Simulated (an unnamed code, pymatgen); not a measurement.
**Powder indexing, worked**

A single-phase powder gives the lines below with neutrons of λ = 1.5402 Å. Its formula is YAl2As2.

The pattern is calculated, not measured: kinematic powder neutron diffraction, constant wavelength, bound coherent scattering lengths of natural elements, Lorentz factor 1/(sin² θ cos θ), nuclear scattering alone (pymatgen; isotropic B of 0.41 Å² (Y), 0.3 Å² (As) and 0.56 Å² (Al)). In this Laue class inequivalent planes fall at the same angle; a line is named by one strong member, which may differ between radiations. Listed are lines of intensity 0.5 or more between 5° and 70°.

2θ in degrees (relative intensity): 14.373 (3.0), 23.070 (2.0), 27.286 (76), 28.978 (6.8), 37.361 (80), 40.529 (100), 43.216 (2.1), 44.085 (14), 47.148 (0.5), 49.548 (25), 50.332 (18), 50.589 (14), 56.295 (38), 60.051 (6.5), 61.420 (45), 63.884 (0.6), 65.213 (0.9), 65.865 (31), 66.521 (11)

Q: What are the crystal system, the lattice parameters and the possible space groups?

The lines index on hexagonal axes, where 1/d² = 4(h² + hk + k²)/(3a²) + l²/c². Least squares over the listed lines gives 4/(3a²) = 0.067425 and 1/c² = 0.026388 Å⁻².

| 2θ (°) | 1/d² obs | hkl | 1/d² calc |
| --- | --- | --- | --- |
| 14.373 | 0.02639 | 001 | 0.02639 |
| 23.070 | 0.06742 | 100 | 0.06743 |
| 27.286 | 0.09381 | 011 | 0.09381 |
| 28.978 | 0.10555 | 002 | 0.10555 |
| 37.361 | 0.17298 | 012 | 0.17298 |
| 40.529 | 0.20228 | 110 | 0.20228 |
| 43.216 | 0.22867 | 111 | 0.22866 |
| 44.085 | 0.23749 | 003 | 0.23749 |
| 47.148 | 0.26970 | 200 | 0.26970 |
| 49.548 | 0.29609 | 201 | 0.29609 |
| 50.332 | 0.30491 | 103 | 0.30492 |
| 50.589 | 0.30783 | 112 | 0.30783 |
| 56.295 | 0.37525 | 202 | 0.37525 |
| 60.051 | 0.42220 | 004 | 0.42220 |
| 61.420 | 0.43977 | 113 | 0.43977 |
| 63.884 | 0.47197 | 210 | 0.47198 |
| 65.213 | 0.48963 | 104 | 0.48963 |
| 65.865 | 0.49836 | 121 | 0.49836 |
| 66.521 | 0.50719 | 023 | 0.50719 |

Cell: a = 4.4469 Å, c = 6.1560 Å; volume 105.4 Å³.

In the true structure no condition holds for general hkl: the lattice is primitive. The space group sets no further condition on zones or rows. Absences alone leave P3, P-3, P312, P321, P3m1, P31m, P-31m, P-3m1, P6, P-6, P6/m, P622, P6mm, P-6m2, P-62m and P6/mmm; intensities must choose among them.

In the model, 1 formula unit of YAl2As2 fills the cell, 21.1 Å³ a site, density 4.61 g/cm³.

The structure behind the pattern is YAl2As2 in P-3m1 (no. 164):

| site | atom | x | y | z |
| --- | --- | --- | --- | --- |
| 1a | Y | 0 | 0 | 0 |
| 2d | As | 2/3 | 1/3 | 0.7310 |
| 2d | Al | 2/3 | 1/3 | 0.3251 |

The structure is made up (other elements in a known structure type) and was relaxed with DFT (r2SCAN) in that symmetry; it need not be stable.

What the underlying runs cost (YAl2As2), all on 4 threads of Arm Neoverse V2, shared host:

| program | run | level | atoms | k-mesh | cutoff | wall time |
| --- | --- | --- | --- | --- | --- | --- |
| pymatgen | neutron powder pattern | – | – | – | – | 1.2 s |
| unnamed code | cell relaxation | r2SCAN | 5 | 7×7×4 | 500 eV | 29 s |

[A formula made up here can match a known compound.]
